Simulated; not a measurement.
## BiCl3 monolayer in a perpendicular field

Aim: how the BiCl3 monolayer screens a field along its normal, and what the field does to its bands. A positive field points along +c.

Method: plane-wave DFT, PBE-D3(BJ), built-in PAW.

Most raw output is cut from this account.

## (1) Set-up

The cell holds 8 atoms: 6 Cl and 2 Bi. Cell: a = 6.191 Å, b = 6.191 Å, c = 36.623 Å, α = 90.0°, β = 90.0°, γ = 120.0°. Vacuum lies along c.

## (2) Relaxation

The starting cell is a guess, so the in-plane lattice and the atoms are relaxed first, with the slab cut off from its images along the normal.

File input.yaml:

```yaml
crystal:
  lattice:
    - [6.191, 0.0, 0.0]
    - [-3.0955, 5.3615632748, 0.0]
    - [0.0, 0.0, 36.6230960004]
  atoms:
    - { symbol: Cl, position: [0.64, 0.0, 0.4614574366] }
    - { symbol: Cl, position: [0.0, 0.64, 0.4614574366] }
    - { symbol: Cl, position: [0.36, 0.36, 0.4614574366] }
    - { symbol: Bi, position: [0.3333333333, 0.6666666667, 0.5] }
    - { symbol: Bi, position: [0.6666666667, 0.3333333333, 0.5] }
    - { symbol: Cl, position: [0.36, 0.0, 0.5385425634] }
    - { symbol: Cl, position: [0.0, 0.36, 0.5385425634] }
    - { symbol: Cl, position: [0.64, 0.64, 0.5385425634] }
  periodic: [true, true, false]
kpoints:
  mp_grid: { grid: [6, 6, 1] }
hamiltonian:
  xc: pbe
  dispersion: d3bj
scf:
  occupations: { method: fermi_dirac, width: 0.05 }
  convergence: { dr2_threshold: 1.0e-09 }
relax:
  f_tol: 0.004
  max_steps: 90
  cell: {}
output:
  write_potential: true
  write_density: true
  volumetric_format: npy
```

Command:

```sh
$ dft run input.yaml --threads 2 --pin off --max-ram 3072MiB --backend cpu --events-out ev --progress --plain --runs-dir out
```

Run time: 1.9 min. Hardware: 2 threads of Intel Xeon 6975P-C (Granite Rapids), shared host; peak memory 1.8 GiB; 3.8 min of CPU time.

Step by step:

```
step  energy less that of the first step (eV)  largest force component (eV/Å)  volume (Å³)
   1                                   0.0000                          3.8950      1215.65
   2                                  -4.1681                          1.2343      1250.59
   3                                  -5.1630                          0.3637      1353.05
   4                                  -5.4117                          0.0446      1461.26
   5                                  -5.4418                          0.0320      1512.45
   6                                  -5.4440                          0.0199      1527.26
   7                                  -5.4443                          0.0037      1529.79
  8*                                  -5.4590                          0.0031      1529.79
   9                                  -5.4599                          0.0031      1539.90
  10                                  -5.4600                          0.0001      1545.03
 11*                                  -5.4602                          0.0001      1545.03
```

Relaxation steps marked * repeat the geometry before them on a plane-wave basis chosen anew for their cell, so energy and pressure can jump there.

Forces are held to the 12 operations that the run works with; a distortion that breaks them can't arise in this run.

```
cell as run  before  after   change
      a (Å)   6.191  6.980  +12.7 %
      b (Å)   6.191  6.980  +12.7 %
```

The atoms that moved most (Å, along periodic axes as changes of fractional coordinates times the final cell, across vacuum about the mean position):

```
atom      dx      dy      dz  length
 Cl8   0.020   0.034   0.146   0.151
 Cl6  -0.040   0.000   0.146   0.151
 Cl7   0.020  -0.034   0.146   0.151
 Cl2  -0.020   0.034  -0.146   0.151
 Cl1   0.040   0.000  -0.146   0.151
 Cl3  -0.020  -0.034  -0.146   0.151
```

This step gave:

```
gap on the k-mesh : 3.418 eV
```

The lattice constant a goes from 6.191 to 6.980 Å.

## (3) Atoms held, field 0

A sawtooth potential applies the field, turning back in the middle of the vacuum. With the dipole correction the typed value is the field outside the slab. The induced dipole is small, so the SCF threshold is tight.

The cell differs from the one that the last finished run ended in (c 36.623 → 21.115 Å).

File input.yaml:

```yaml
crystal:
  lattice:
    - [6.9795195105, 0.0, 0.0]
    - [-3.4897597552, 6.0444412023, 0.0]
    - [0.0, 0.0, 21.1147913717]
  atoms:
    - { symbol: Cl, position: [0.6456708278, 0.0, 0.4262414836] }
    - { symbol: Cl, position: [0.0, 0.6456708278, 0.4262414836] }
    - { symbol: Cl, position: [0.3543291722, 0.3543291722, 0.4262414836] }
    - { symbol: Bi, position: [0.3333333333, 0.6666666667, 0.5] }
    - { symbol: Bi, position: [0.6666666667, 0.3333333333, 0.5] }
    - { symbol: Cl, position: [0.3543291722, 0.0, 0.5737585164] }
    - { symbol: Cl, position: [0.0, 0.3543291722, 0.5737585164] }
    - { symbol: Cl, position: [0.6456708278, 0.6456708278, 0.5737585164] }
kpoints:
  mp_grid: { grid: [12, 12, 1] }
  band_path:
    path: [[0, 0, 0], [0.5, 0, 0], [0.33333333, 0.33333333, 0], [0, 0, 0]]
    npoints: 16
hamiltonian:
  xc: pbe
  dispersion: d3bj
scf:
  occupations: { method: fermi_dirac, width: 0.02585 }
  convergence: { dr2_threshold: 1.0e-10 }
efield:
  axis: 3
  dipole_correction: true
  ramp_position: 0.97
  ramp_width: 0.06
  amplitude: 0
output:
  dos: { projected: true, e_range: [-6, 5] }
  write_potential: true
  write_density: true
  volumetric_format: npy
  elf: true
```

It took 36 s on 2 threads; peak memory 1.7 GiB; 71 s of CPU time.

Numbers from this step:

* dipole along the normal: -3.14e-6 e·Å
* gap along the path: 3.418 eV
* smallest direct gap along the path: 3.423 eV
* ionisation energy, upper face: 7.770 eV
* electron affinity, upper face: 4.352 eV
* gap, the smaller of path and mesh: 3.418 eV

Running mean over a fixed 2.8 Å (it still follows the layers) of the planar mean; the ramp of the sawtooth is left out. Table of electron's electrostatic potential energy less the Fermi level by z:

```
z (Å)  electron's electrostatic potential energy less the Fermi level (eV)
  3.0                                                                 6.01
  3.5                                                                 6.01
  4.0                                                                 6.01
  4.5                                                                 6.01
  5.0                                                                 6.01
  5.5                                                                 6.01
  6.0                                                                 6.00
  6.5                                                                 5.93
  7.0                                                                 5.55
  7.5                                                                 4.28
  8.0                                                                 2.60
  8.5                                                                 1.19
  9.0                                                               -0.715
  9.5                                                                -2.88
 10.0                                                                -3.80
 10.5                                                                -3.74
 11.0                                                                -3.81
 11.5                                                                -3.25
 12.0                                                                -1.24
 12.5                                                                0.825
 13.0                                                                 2.25
 13.5                                                                 3.89
 14.0                                                                 5.34
 14.5                                                                 5.89
 15.0                                                                 5.99
 15.5                                                                 6.01
 16.0                                                                 6.01
 16.5                                                                 6.01
 17.0                                                                 6.01
 17.5                                                                 6.01
 18.0                                                                 6.01
```

The density of states has structure finer than the step of the table below, so its rows give means over 0.25 eV, whole bins alone (the curve runs from -6 to 3.65 eV). Peaks (eV: height): -2.990: 41.1, -2.830: 58.5, -2.610: 46.5, -2.390: 104, -1.810: 52.9, 2.570: 36.0, 2.960: 47.4.

Density of states against energy, zero at the Fermi level of the run, which the smearing sets inside the gap; means over each step:

energy (eV), density of states (states/eV a cell) and a bar:
```
    -5.25          0 
    -5.00         12 #############
    -4.75          9 ###########
    -4.50          6 #######
    -4.25          9 ##########
    -4.00          5 ######
    -3.75          6 #######
    -3.50          2 ##
    -3.25          3 ####
    -3.00         20 ######################
    -2.75         24 ##########################
    -2.50         27 ##############################
    -2.25          3 ####
    -2.00          0 
    -1.75         10 ###########
    -1.50          0 
    -1.25          0 
    -1.00          0 
    -0.75          0 
    -0.50          0 
    -0.25          0 
     0.00          0 
     0.25          0 
     0.50          0 
     0.75          0 
     1.00          0 
     1.25          0 
     1.50          0 
     1.75          1 ##
     2.00          6 #######
     2.25          3 ####
     2.50         11 ############
     2.75          2 ##
     3.00         16 ##################
     3.25          5 ######
     3.50          4 #####
```

Projected DOS per atom over height of the atomic layer and energy from the Fermi level. Layers: Cl3 Bi2 Cl3 from below.

Ten even steps from '0' (0.00 states/eV) to '9' (3.62 states/eV), each cell a mean:
```
030
171
171
040
000
000
000
000
000
000
000
000
313
505
909
404
101
212
222
343
000
000
```
Columns: height of the atomic layer (Å) from 9 to 12.1; rows upwards: energy from the Fermi level (eV) from -5.96 to 3.58.

Electronic bands along the path, in eV, zero at the Fermi level of the run, which the smearing sets inside the gap:

```
  point  band 33  band 34  band 35  band 36  band 37  band 38  band 39  band 40
      Γ    -2.38    -2.38    -1.93    -1.76     1.66     2.60     2.60     3.00
halfway    -2.42    -2.39    -1.81    -1.76     1.92     2.56     2.56     2.95
      M    -2.42    -2.37    -1.83    -1.76     2.14     2.36     2.62     2.86
halfway    -2.41    -2.37    -1.83    -1.79     2.11     2.28     2.63     2.93
      K    -2.38    -2.38    -1.82    -1.82     2.15     2.15     2.63     2.98
halfway    -2.40    -2.39    -1.80    -1.77     1.95     2.53     2.58     2.94
      Γ    -2.38    -2.38    -1.93    -1.76     1.66     2.60     2.60     3.00
```

ELF in the ca plane at fractional y = 0.333, with atoms of Cl and Bi within 0.2 Å of it. It is the smooth field of the valence electrons, not physical close to the nuclei.

Values, 10 rows by 16 columns, each cell a mean:
```
0.00 0.00 0.00 0.00 0.00 0.00 0.01 0.02 0.06 0.62 0.74 0.79 0.23 0.01 0.00 0.00
0.00 0.00 0.00 0.00 0.00 0.00 0.01 0.06 0.25 0.35 0.66 0.53 0.10 0.00 0.00 0.00
0.00 0.00 0.00 0.00 0.00 0.00 0.01 0.14 0.35 0.34 0.17 0.06 0.01 0.00 0.00 0.00
0.00 0.00 0.00 0.00 0.00 0.00 0.01 0.17 0.30 0.31 0.15 0.01 0.00 0.00 0.00 0.00
0.00 0.00 0.00 0.00 0.00 0.05 0.33 0.42 0.35 0.35 0.08 0.01 0.00 0.00 0.00 0.00
0.00 0.00 0.00 0.00 0.01 0.20 0.74 0.81 0.49 0.09 0.03 0.01 0.00 0.00 0.00 0.00
0.00 0.00 0.00 0.00 0.01 0.26 0.82 0.64 0.68 0.05 0.01 0.00 0.00 0.00 0.00 0.00
0.00 0.00 0.00 0.00 0.01 0.17 0.70 0.84 0.53 0.06 0.17 0.08 0.01 0.00 0.00 0.00
0.00 0.00 0.00 0.00 0.00 0.03 0.25 0.42 0.13 0.39 0.78 0.56 0.10 0.00 0.00 0.00
0.00 0.00 0.00 0.00 0.00 0.00 0.01 0.02 0.05 0.68 0.73 0.79 0.23 0.01 0.00 0.00
```
Columns run along c (16.0 Å, from fractional 0.08 to 0.84 of the cell), rows up along a (7.0 Å). Atoms in or near the plane, at fractional coordinates: Cl at (0.43, 0.35), Bi at (0.50, 0.67), Cl at (0.57, 0.00).

Valence density in the ca plane at fractional y = 0.333, with atoms of Cl and Bi within 0.2 Å of it. It is the smooth field of the valence electrons, not physical close to the nuclei.

Ten steps, logarithmic in the rise over the least value, from '0' (0.0 e/Å³) to '9' (7.1 e/Å³), each cell a mean:
```
00000000000000000000000013566664200000000000
00000000000000000000000112466653100000000000
00000000000000000000011233345432100000000000
00000000000000000000123455433221000000000000
00000000000000000000125788632100000000000000
00000000000000000000136999742100000000000000
00000000000000000000136999842100000000000000
00000000000000000001135788632100000000000000
00000000000000000012234565421000000000000000
00000000000000000134444333211000000000000000
00000000000000001246665321100000000000000000
00000000000000001366666321000000000000000000
00000000000000001366566310000000000000000000
00000000000000001356665310000000000000000000
00000000000000000235553210011100000000000000
00000000000000000012322101122221000000000000
00000000000000000001110001345542100000000000
00000000000000000000000012466653100000000000
00000000000000000000000012565564200000000000
```
Columns run along c (16.0 Å, from fractional 0.08 to 0.84 of the cell), rows up along a (7.0 Å). Atoms in or near the plane, at fractional coordinates: Cl at (0.43, 0.35), Bi at (0.50, 0.67), Cl at (0.57, 0.00).

Electrostatic potential energy in the ca plane at fractional y = 0.333, with atoms of Cl and Bi within 0.2 Å of it. With pseudopotentials it is smooth inside the atoms' cores, unlike the true potential.

Ten even steps from '0' (-48 eV) to '9' (3 eV), each cell a mean:
```
99999999999999999999999999710027999999999999
99999999999999999999999998852258999999999999
99999999999999999999998878887789999999999999
99999999999999999999987544688999999999999999
99999999999999999999975100378999999999999999
99999999999999999999872000058999999999999999
99999999999999999999872000058999999999999999
99999999999999999999874000268999999999999999
99999999999999999999987534689999999999999999
99999999999999999998788877889999999999999999
99999999999999999974247888999999999999999999
99999999999999999950005899999999999999999999
99999999999999999840004899999999999999999999
99999999999999999962026999999999999999999999
99999999999999999987678999999999999999999999
99999999999999999999999999999999999999999999
99999999999999999999999999987789999999999999
99999999999999999999999999841158999999999999
99999999999999999999999999710017999999999999
```
Columns run along c (16.0 Å, from fractional 0.08 to 0.84 of the cell; values clipped at the 3rd and 97th percentile), rows up along a (7.0 Å). Atoms in or near the plane, at fractional coordinates: Cl at (0.43, 0.35), Bi at (0.50, 0.67), Cl at (0.57, 0.00).

The gap is 3.42 eV, with the valence edge 7.77 eV and the conduction edge 4.35 eV under the upper vacuum level. Spin-orbit coupling, left out in this run, matters for the bands of elements this heavy.

## (4) Single point, field 0.1 V/Å

input.yaml: that of step 3 with these lines changed.

```diff
@@ -30,5 +30,4 @@
   ramp_width: 0.06
-  amplitude: 0
+  amplitude: 0.1
 output:
-  dos: { projected: true, e_range: [-6, 5] }
   write_potential: true
@@ -36,2 +35 @@
   volumetric_format: npy
-  elf: true
```

Elapsed: 37 s, on 2 threads; peak memory 1.4 GiB.

The dipole is 0.0985 e·Å, and the gap 3.418 eV.

## (5) Single point, field -0.1 V/Å

input.yaml: that of step 4 with these lines changed.

```diff
@@ -30,3 +30,3 @@
   ramp_width: 0.06
-  amplitude: 0.1
+  amplitude: -0.1
 output:
```

Elapsed: 38 s, on 2 threads; peak memory 1.4 GiB; 75 s of CPU time.

The dipole is -0.0985 e·Å, and the gap 3.418 eV.

## (6) Response, atoms held

This step: plane-wave DFT, PBE-D3(BJ), built-in PAW; response to a field along the normal, atoms held.

The dipoles give the slope, and the difference of two potentials shows where the field is screened.

Numbers from this step:

* equivalent conductor thickness p/(ε₀AE): 4.225 Å
* distance between the outer atoms: 3.115 Å

The dipole of the cell by applied field:

```
applied field (V/Å)  dipole of the cell (e·Å)
            -0.1000                   -0.0985
             0.0000                   -3.1e-6
             0.1000                    0.0985
```

Local field over the applied field, running mean. From the potentials at -0.1 and 0.1 V/Å; running mean over 2.5 Å. Local field over applied field against z:

z (Å), local field over applied field and a bar from the least value:
```
      4.5      1.000 ##############################
      5.0      0.999 ##############################
      5.5      0.996 ##############################
      6.0      0.987 ##############################
      6.5      0.958 #############################
      7.0      0.887 ##########################
      7.5      0.762 ######################
      8.0      0.604 ################
      8.5      0.440 ##########
      9.0      0.298 #####
      9.5      0.205 ##
     10.0      0.163 
     10.5      0.149 
     11.0      0.157 
     11.5      0.192 ##
     12.0      0.271 ####
     12.5      0.404 #########
     13.0      0.566 ###############
     13.5      0.728 ####################
     14.0      0.863 #########################
     14.5      0.947 ############################
     15.0      0.982 #############################
     15.5      0.995 ##############################
     16.0      0.999 ##############################
     16.5      1.000 ##############################
     17.0      1.000 ##############################
```

Electrons, planar mean, per unit field. Table of induced electron density by z:

```
z (Å)  induced electron density (e/Å³ per V/Å)
  4.5                                   9.4e-7
  5.0                                   3.7e-6
  5.5                                   1.4e-5
  6.0                                   5.2e-5
  6.5                                   1.8e-4
  7.0                                   5.7e-4
  7.5                                  0.00158
  8.0                                  0.00313
  8.5                                  0.00267
  9.0                                  0.00119
  9.5                                   3.1e-4
 10.0                                  -5.7e-4
 10.5                                  -1.3e-4
 11.0                                   6.2e-4
 11.5                                  -4.2e-5
 12.0                                  -9.1e-4
 12.5                                 -0.00227
 13.0                                 -0.00333
 13.5                                 -0.00193
 14.0                                  -7.4e-4
 14.5                                  -2.4e-4
 15.0                                  -7.0e-5
 15.5                                  -1.9e-5
 16.0                                  -5.0e-6
 16.5                                  -1.3e-6
 17.0                                  -3.2e-7
```

The smaller of the gaps on the path and on the k-mesh, counted as 0 under 0.03 eV; in a wide-gap layer a fall can come from a state in the tilted vacuum. The gap stays at 3.42 eV for applied field from -0.1 to 0.1 V/Å.

By hand: between -0.1 and 0.1 V/Å the dipole changes by 0.1970 e·Å, a slope of 0.9850 e·Å²/V. A perfect conductor of thickness t has p = ε₀AEt, so t = 180.95 × 0.9850 / 42.187 = 4.22 Å (e/ε₀ = 180.95 V·Å, A in Å²).

The induced dipole is that of a conductor 4.22 Å thick.

## (7) What came out

| Item | Value |
| --- | --- |
| gap without field | 3.42 eV |
| ionisation energy, upper face | 7.77 eV |
| electron affinity, upper face | 4.35 eV |
| equivalent conductor thickness, atoms held | 4.22 Å |

What this shows: The induced dipole equals that of a perfect conductor 4.22 Å thick, while the outer atoms lie 3.11 Å apart; an out-of-plane ε follows only once a thickness t is chosen, by 1 − 1/ε = 4.22 Å / t. The gap stays within 0.01 eV of 3.42 eV over the fields run, up to 0.1 V/Å in size. Semilocal functionals give gaps that are too small, and excitons are not included. Spin-orbit coupling is left out, which matters for the bands of elements this heavy.

[Logs are printed without paths, hosts, clocks, repeated set-up lines and the standing remarks that a program may print on its own settings, such as how far it seeks lower states.]

[Hosts, paths, dates, database ids (printed as entryN), source tags and the programs' standing remarks are cut or masked in the printed files.]

[Maps of the electrostatic potential energy from the program leave out the sawtooth potential of an applied field or a dipole correction, so their vacuum need not be flat; planar profiles and work functions include it.]

[The density of states shown here was stored with 400 of the rows of the run's finer table, so its peaks can read low, often by over a quarter, or be missed, and its means over a window can be off by a tenth or more.]
